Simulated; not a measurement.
# What ZrPbO3 (model cell, started as cubic perovskite with Zr in the octahedra) distorts into, part 2 of 3

Wanted: the energy along a soft mode of ZrPbO3 (model cell, started as cubic perovskite with Zr in the octahedra) and the structure at the end.

DFT PBEsol, scalar-relativistic, plane waves, PAW; PAW set soft_1.

So far, highest frequency on the path or at a solved wavevector (cm⁻¹): step 2 (the dispersion) 834. Also lowest frequency on the path (cm⁻¹): step 2 -182.

## (6) Relaxation from the frozen mode

Starting from the lowest point found, all atoms and the cell are let go, so that strain and other modes of the same symmetry can join in.

Input file input.yaml:

```yaml
crystal:
  lattice:
    - [4.1411122054, 4.1411122054, 0.0]
    - [4.1411122054, 0.0, 4.1411122054]
    - [4.1411122054, 0.0, -4.1411122054]
  atoms:
    - { symbol: Pb, position: [0.0, 0.0, 0.0] }
    - { symbol: Pb, position: [0.0, 0.5, 0.5] }
    - { symbol: Zr, position: [0.5, 0.25, 0.75] }
    - { symbol: Zr, position: [0.5, 0.75, 0.25] }
    - { symbol: O, position: [0.4453590826, 0.0, 0.0] }
    - { symbol: O, position: [0.5546409174, 0.5, 0.5] }
    - { symbol: O, position: [0.0, 0.5546409174, 0.0] }
    - { symbol: O, position: [0.0, -0.0546409174, 0.5] }
    - { symbol: O, position: [0.4453590826, 0.0546409174, 0.5] }
    - { symbol: O, position: [0.5546409174, 0.4453590826, 0.0] }
kpoints:
  mp_grid: { grid: [8, 8, 8] }
hamiltonian:
  xc: pbesol
  pseudopotentials: { kind: paw, paw: { folder: soft_1 }, xc_functional: pbe }
scf:
  occupations: { method: fixed }
output:
  forces: true
  stress: true
  eigenvalues: true
relax:
  adjacent_minimum: "off"
  f_tol: 0.002
  max_steps: 120
  cell: { stress_tol: 0.03 }
```

Command:

```bash
$ dft run input.yaml --threads 8 --pin off --max-ram 16384MiB --backend cpu --events-out ev --progress --plain --runs-dir out
```

Numbers of over 12 decimals in the logs are rounded to 6 here.

Log:

```text
[...]
Crystal: 10 atoms, lattice volume = 142.030 Å³
Basis set: ecut = 420 eV, 2733 PW (Γ), exchange–correlation on 80×80×80 points (8 copies of the dense FFT grid, shifted against one another)
Bands: 54, of which v1, the nominal top of the filled ones, is band 44 counted from 1 (43 counted from 0)
Symmetry: 12 space group operations
[...]
k-points: 65 of 512
[...]
SCF iter   1: F=—  HF=-35148.627586 eV  |F-HF|=—  |Δ(HF+E_count)|=         —  Δρ=5.17e-2  dr2=6.51e0  ethr=3.10e-3  ⟨swp⟩=4.9  Hψ=11314  notcnv=0  defer=471
[...]
SCF iter   8: F=-35146.517849 eV  HF=-35146.517849 eV  |F-HF|=1.96e-8  |Δ(HF+E_count)|=   1.70e-7  Δρ=5.62e-6  dr2=4.74e-8  ethr=1.14e-10  ⟨swp⟩=13.0  Hψ=20951  notcnv=0
SCF 1 converged in 8 iterations: F = -35146.517849 eV  dr2 = 4.74e-8
[...]
relax step   1: F+E_penalty+E_count = -35146.51784865 eV  Δ(F+E_penalty+E_count) = +0.000e0 eV  max|allowed force component| = 1.197e-1 eV/Å  Δτ_max = 0.0000 Å  P = -2.130 GPa  Ω = 142.030 Å³  (8 SCF iters, dr2 threshold 1.00e-7 eV, accepted)
Crystal: 10 atoms, lattice volume = 138.293 Å³
Basis set: ecut = 420 eV, 2721 PW (Γ), exchange–correlation on 80×80×80 points (8 copies of the dense FFT grid, shifted against one another)
[...]
iter 1 solved again at ethr=2.22e-5 eV; its pass at ethr=3.10e-3 eV (dr2=1.95e-2 eV) is discarded
[...]
SCF iter   6: F=-35146.570739 eV  HF=-35146.570739 eV  |F-HF|=1.15e-8  |Δ(HF+E_count)|=   5.18e-7  Δρ=4.43e-6  dr2=2.15e-8  ethr=7.69e-10  ⟨swp⟩=2.0  Hψ=11282  notcnv=0
SCF 2 converged in 6 iterations: F = -35146.570739 eV  dr2 = 2.15e-8
relax step   2: F+E_penalty+E_count = -35146.57073872 eV  Δ(F+E_penalty+E_count) = -5.289e-2 eV  max|allowed force component| = 5.641e-2 eV/Å  Δτ_max = 0.0539 Å  P = +1.736 GPa  Ω = 138.293 Å³  energy of the carried Pulay correction = +7.733e-3 eV  (6 SCF iters, dr2 threshold 1.00e-6 eV, accepted)
Crystal: 10 atoms, lattice volume = 139.016 Å³
[...]
SCF iter   5: F=-35146.578261 eV  HF=-35146.578261 eV  |F-HF|=3.99e-8  |Δ(HF+E_count)|=   3.98e-7  Δρ=8.74e-6  dr2=9.42e-8  ethr=1.14e-9  ⟨swp⟩=12.9  Hψ=22055  notcnv=0
SCF 3 converged in 5 iterations: F = -35146.578261 eV  dr2 = 9.42e-8
[...]
relax step   3: F+E_penalty+E_count = -35146.57826076 eV  Δ(F+E_penalty+E_count) = -7.522e-3 eV  max|allowed force component| = 2.884e-2 eV/Å  Δτ_max = 0.0056 Å  P = +0.889 GPa  Ω = 139.016 Å³  energy of the carried Pulay correction = +6.221e-3 eV  (5 SCF iters, dr2 threshold 1.00e-6 eV, accepted)
[...]
relax step   4: F+E_penalty+E_count = -35146.58053980 eV  Δ(F+E_penalty+E_count) = -2.279e-3 eV  max|allowed force component| = 3.166e-3 eV/Å  Δτ_max = 0.0119 Å  P = -0.082 GPa  Ω = 139.630 Å³  energy of the carried Pulay correction = +4.942e-3 eV  (5 SCF iters, dr2 threshold 1.00e-6 eV, accepted)
[...]
relax step   5: F+E_penalty+E_count = -35146.58067657 eV  Δ(F+E_penalty+E_count) = -1.368e-4 eV  max|allowed force component| = 2.019e-4 eV/Å  Δτ_max = 0.0012 Å  P = -0.001 GPa  Ω = 139.582 Å³  energy of the carried Pulay correction = +5.043e-3 eV  (5 SCF iters, dr2 threshold 2.62e-8 eV, accepted)
[...]
relax step   6: F+E_penalty+E_count = -35146.57627419 eV  Δ(F+E_penalty+E_count) = +4.402e-3 eV  max|allowed force component| = 1.945e-4 eV/Å  Δτ_max = 0.0000 Å  P = -0.063 GPa  Ω = 139.582 Å³  stress off target by 8.42e-2 GPa  SCF on the basis re-selected at this cell (its energy is not comparable with the rows above)  (5 SCF iters)
[...]
relax step   7: F+E_penalty+E_count = -35146.57640574 eV  Δ(F+E_penalty+E_count) = -1.315e-4 eV  max|allowed force component| = 3.375e-5 eV/Å  Δτ_max = 0.0003 Å  P = -0.000 GPa  Ω = 139.525 Å³  energy of the carried Pulay correction = +1.174e-4 eV  (4 SCF iters, dr2 threshold 1.77e-8 eV, accepted)
[...]
SCF iter   5: F=-35146.576237 eV  HF=-35146.576237 eV  |F-HF|=7.28e-12  |Δ(HF+E_count)|=  3.64e-11  Δρ=7.83e-8  dr2=5.98e-12  ethr=1.00e-12  ⟨swp⟩=11.2  Hψ=17220  notcnv=0
SCF 8 converged in 5 iterations: F = -35146.576237 eV  dr2 = 5.98e-12
relax step   8: F+E_penalty+E_count = -35146.57623704 eV  Δ(F+E_penalty+E_count) = +1.687e-4 eV  max|allowed force component| = 3.839e-5 eV/Å  Δτ_max = 0.0000 Å  P = -0.001 GPa  Ω = 139.525 Å³  stress off target by 3.59e-3 GPa  SCF on the basis re-selected at this cell (its energy is not comparable with the rows above)  (5 SCF iters)
[...]
SCF converged after 5 iterations
Free energy (F): -35146.576237 eV
[...]
Internal energy: -35146.576237 eV  (E = F + TS)
E sigma→0 (E₀):  -35146.576237 eV
Fermi energy:    10.294867 eV
[...]
--- Forces (eV/Å), atoms counted from 1 ---
  atom   1  Pb     0.00000000    -0.00000000     0.00000000
  atom   2  Pb    -0.00000000     0.00000000    -0.00000000
  atom   3  Zr     0.00000000    -0.00000000     0.00000000
  atom   4  Zr     0.00000000    -0.00000000    -0.00000000
  atom   5  O      0.00003839     0.00003839     0.00000000
  atom   6  O     -0.00003839    -0.00003839    -0.00000000
  atom   7  O     -0.00003839    -0.00000000    -0.00003839
  atom   8  O      0.00003839     0.00000000     0.00003839
  atom   9  O      0.00000000     0.00003839    -0.00003839
  atom  10  O     -0.00000000    -0.00003839     0.00003839
  max |Σ_I F_I| component: 1.39e-17 eV/Å
--- Stress (GPa, compression-positive) ---
       -0.001256       0.001167       0.001167
        0.001167      -0.001256      -0.001167
        0.001167      -0.001167      -0.001256
  P = ⅓ Tr σ = -0.0013 GPa (-0.013 kbar)
--- Band table (eV; the first three rows and the last of 65) ---
  k-point 0: bands = [... 40 lower, 9.4495, 9.5340, 9.5340, 9.6980, 13.5650, 13.5709, 13.5709, 16.0844, ... 6 higher]
  k-point 1: bands = [... 40 lower, 9.4942, 9.5204, 9.5204, 9.7286, 13.6734, 13.7308, 13.7308, 15.5469, ... 6 higher]
  k-point 2: bands = [... 40 lower, 9.4153, 9.4153, 9.6213, 9.7429, 13.8017, 14.1376, 14.1376, 14.4608, ... 6 higher]
  k-point 64: bands = [... 40 lower, 9.0421, 9.2818, 9.3737, 9.8517, 13.4504, 13.9241, 14.3884, 14.5391, ... 6 higher]
--- Relaxed structure (6 steps of the walk, 6 accepted, 2 SCFs on fresh bases) ---
  F+E_penalty+E_count = -35146.57623704 eV   max|allowed force component| = 3.839e-5 eV/Å   (the final SCF, on the basis selected at the relaxed cell)
  cell:  # Å, volume = 139.5252 Å³
    - [4.131239, 4.131239, 5.204170427930421e-18]
    - [4.131239, 0.0, 4.131239]
    - [4.102105, 0.029134, -4.102105]
  atoms:
    - { symbol: Pb, position: [-1.3090712334137098e-19, 0, 1.3221619457478458e-19] }
    - { symbol: Pb, position: [-1.1519648082658485e-19, 0.5, 0.500000] }
    - { symbol: Zr, position: [0.500000, 0.250000, 0.750000] }
    - { symbol: Zr, position: [0.500000, 0.75, 0.250000] }
    - { symbol: O, position: [0.433305, 6.852679006456332e-19, -6.950713485193956e-19] }
    - { symbol: O, position: [0.566695, 0.500000, 0.500000] }
    - { symbol: O, position: [-4.336808689942018e-19, 0.566695, 0.0] }
    - { symbol: O, position: [4.336808689942018e-19, -0.066695, 0.5] }
    - { symbol: O, position: [0.433305, 0.066695, 0.5] }
    - { symbol: O, position: [0.566695, 0.433305, 0.0] }
```

Run time: 28 s. Hardware: 8 threads of Arm Neoverse V2, shared host; peak memory 0.88 GiB.

Step by step:

| step | energy less that of the first step (eV) | largest force component (eV/Å) | pressure (GPa) | volume (Å³) |
| --- | --- | --- | --- | --- |
| 1 | 0.0000 | 0.1197 | -2.13 | 142.03 |
| 2 | -0.0529 | 0.0564 | 1.74 | 138.29 |
| 3 | -0.0604 | 0.0288 | 0.89 | 139.02 |
| 4 | -0.0627 | 0.0032 | -0.08 | 139.63 |
| 5 | -0.0628 | 0.0002 | 0.00 | 139.58 |
| 6* | -0.0584 | 0.0002 | -0.06 | 139.58 |
| 7 | -0.0586 | 0.0000 | 0.00 | 139.53 |
| 8* | -0.0584 | 0.0000 | 0.00 | 139.53 |

Relaxation steps marked * repeat the geometry before them on a plane-wave basis chosen anew for their cell, so energy and pressure can jump there.

Forces are held to the 12 operations that the run works with; a distortion that breaks them can't arise in this run.

| conventional cell, symmetrised | before | after | change |
| --- | --- | --- | --- |
| a (Å) | 5.856 | 5.842 | -0.2 % |
| b (Å) | 5.856 | 5.842 | -0.2 % |
| c (Å) | 14.345 | 14.160 | -1.3 % |
| volume (Å³/atom) | 14.20 | 13.95 | -1.8 % |

The atoms that moved most (Å, as changes of fractional coordinates times the final cell):

| atom | dx | dy | dz | length |
| --- | --- | --- | --- | --- |
| O5 | -0.050 | -0.050 | 0.000 | 0.070 |
| O9 | 0.000 | -0.050 | 0.050 | 0.070 |
| O8 | -0.050 | 0.000 | -0.050 | 0.070 |
| O7 | 0.050 | 0.000 | 0.050 | 0.070 |
| O10 | 0.000 | 0.050 | -0.050 | 0.070 |
| O6 | 0.050 | 0.050 | 0.000 | 0.070 |

Final coordinates:

```cif
data_structure
_symmetry_space_group_name_H-M 'P 1'
_symmetry_Int_Tables_number 1
_cell_length_a 5.8425
_cell_length_b 5.8425
_cell_length_c 5.8013
_cell_angle_alpha 90.000
_cell_angle_beta 59.765
_cell_angle_gamma 60.000
_cell_volume 139.53
loop_
_atom_site_label
_atom_site_type_symbol
_atom_site_fract_x
_atom_site_fract_y
_atom_site_fract_z
_atom_site_occupancy
Pb1 Pb 0.00000 0.00000 0.00000 1
Pb2 Pb 0.00000 0.50000 0.50000 1
Zr3 Zr 0.50000 0.25000 0.75000 1
Zr4 Zr 0.50000 0.75000 0.25000 1
O5 O 0.43330 0.00000 0.00000 1
O6 O 0.56670 0.50000 0.50000 1
O7 O 0.00000 0.56670 0.00000 1
O8 O 0.00000 0.93330 0.50000 1
O9 O 0.43330 0.06670 0.50000 1
O10 O 0.56670 0.43330 0.00000 1
```

This step gave:

```
pressure          : -0.001256 GPa
gap on the k-mesh : 2.691 eV
volume per atom   : 13.95 Å³
```

The distorted start has space group R-3c; the relaxation ends in R-3c.

## (7) The new phase in its own primitive cell

The relaxed structure is symmetrised, reduced to its primitive cell and relaxed tightly, as its phonons need.

Input file input.yaml:

```yaml
crystal:
  lattice:
    - [2.9212274417, 1.6865714499, 4.7198829015]
    - [-2.9212274417, 1.6865714499, 4.7198829015]
    - [0.0, -3.3731428997, 4.7198829015]
  atoms:
    - { symbol: Pb, position: [0.75, 0.75, 0.75] }
    - { symbol: Pb, position: [0.25, 0.25, 0.25] }
    - { symbol: Zr, position: [0.5, 0.5, 0.5] }
    - { symbol: Zr, position: [0.0, 0.0, 0.0] }
    - { symbol: O, position: [0.1833045072, 0.75, 0.3166954928] }
    - { symbol: O, position: [0.8166954928, 0.25, 0.6833045072] }
    - { symbol: O, position: [0.3166954928, 0.1833045072, 0.75] }
    - { symbol: O, position: [0.6833045072, 0.8166954928, 0.25] }
    - { symbol: O, position: [0.25, 0.6833045072, 0.8166954928] }
    - { symbol: O, position: [0.75, 0.3166954928, 0.1833045072] }
kpoints:
  mp_grid: { grid: [6, 6, 6] }
hamiltonian:
  xc: pbesol
  pseudopotentials: { kind: paw, paw: { folder: soft_1 }, xc_functional: pbe }
scf:
  occupations: { method: fixed }
output:
  forces: true
  stress: true
  eigenvalues: true
relax:
  adjacent_minimum: "off"
  f_tol: 0.001
  max_steps: 60
  cell: { stress_tol: 0.01 }
```

Log:

```text
[...]
Crystal: 10 atoms, lattice volume = 139.525 Å³
Basis set: ecut = 420 eV, 2727 PW (Γ), exchange–correlation on 80×80×80 points (8 copies of the dense FFT grid, shifted against one another)
Bands: 54, of which v1, the nominal top of the filled ones, is band 44 counted from 1 (43 counted from 0)
Symmetry: 12 space group operations
[...]
k-points: 32 of 216
[...]
- { symbol: Zr, position: [0.5, 0.5, 0.500000] }
    - { symbol: Zr, position: [0.0, 0.0, 0.0] }
    - { symbol: O, position: [0.183305, 0.75, 0.316695] }
    - { symbol: O, position: [0.8166954928, 0.25, 0.683305] }
    - { symbol: O, position: [0.316695, 0.183305, 0.75] }
    - { symbol: O, position: [0.6833045072, 0.816695, 0.250000] }
    - { symbol: O, position: [0.250000, 0.6833045072, 0.816695] }
    - { symbol: O, position: [0.750000, 0.3166954928, 0.183305] }
[key lines of the parts left out:]
SCF converged after 5 iterations
Free energy (F): -35146.576371 eV
Fermi energy:    10.294877 eV
P = ⅓ Tr σ = -0.0010 GPa (-0.010 kbar)
```

Wall time 4 s (8 threads); peak memory 0.74 GiB.

Little changed from the start: no atom moved by 0.005 Å and no cell edge by 0.1 %.

Numbers from this step:

- pressure: -0.001011 GPa
- direct gap on mesh: 2.691 eV

The largest force component left is 0.045 meV/Å and the pressure is -0.001 GPa, within the tolerances set. The cell now holds 13.95 Å³/atom.

[end of part 2 of 3]

[Logs are printed without paths, hosts, clocks, repeated set-up lines and the standing remarks that a program may print on its own settings, such as how far it seeks lower states.]

[Hosts, paths, dates, database ids (printed as entryN), source tags and the programs' standing remarks are cut or masked in the printed files.]
